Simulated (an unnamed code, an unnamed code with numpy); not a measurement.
Records of electronic-structure calculations.

```
! title: Band extrema and thermoelectric coefficients of InP (3C polytype, cell built by hand)
! method: DFT r2SCAN, scalar-relativistic, plane waves, PAW; PAW set soft_1
! program: the unnamed code and the unnamed code with numpy post-processing
! settings of one run: cutoff 500 eV, 8×8×8 k-mesh, fixed occupations, PAW set soft 1
! cost: 5 runs, 48 s in all on 4 threads of Intel Xeon at 2.50GHz (Skylake/Cascade Lake), shared host (the runs of this entry)
! notes: The valence top is 3-fold degenerate, so holes have several branches whose masses depend on direction. Spin–orbit coupling, left out here, would split a branch off, which lowers the hole density of states and the p-type Seebeck coefficient. Semilocal functionals usually give gaps that are too small, and light masses that are too light along with them. Spin–orbit coupling is left out, which can shift and split bands of the heavier elements. The cell was built by hand with ideal stacking and relaxed free-standing, without a substrate.
! gap: 1.022 eV, direct
! valence-band maximum: Γ
! conduction-band minimum: Γ
! electron masses (mₑ): 0.0727, 0.0727, 0.0727
! hole masses along [100], from the top branch down (mₑ): 0.438, 0.438, 0.0723
! hole masses along [111], from the top branch down (mₑ): 0.98, 0.98, 0.0612
! Seebeck coefficient at 300 K, p-type 1e19 cm⁻³ (x, y, z): 360, 360, 360 µV/K
CELL_PARAMETERS angstrom
0.00000 2.95384 2.95384
2.95384 0.00000 2.95384
2.95384 2.95384 0.00000
ATOMIC_POSITIONS crystal
In 0.00000 0.00000 0.00000
P 0.75000 0.75000 0.75000
```

[Launcher and loader lines and one remark on files are left out of these logs.]

[Logs are printed without paths, hosts, clocks, repeated set-up lines and the standing remarks that a program may print on its own settings, such as how far it seeks lower states.]

[Hosts, paths, dates, database ids (printed as entryN), source tags and the programs' standing remarks are cut or masked in the printed files.]
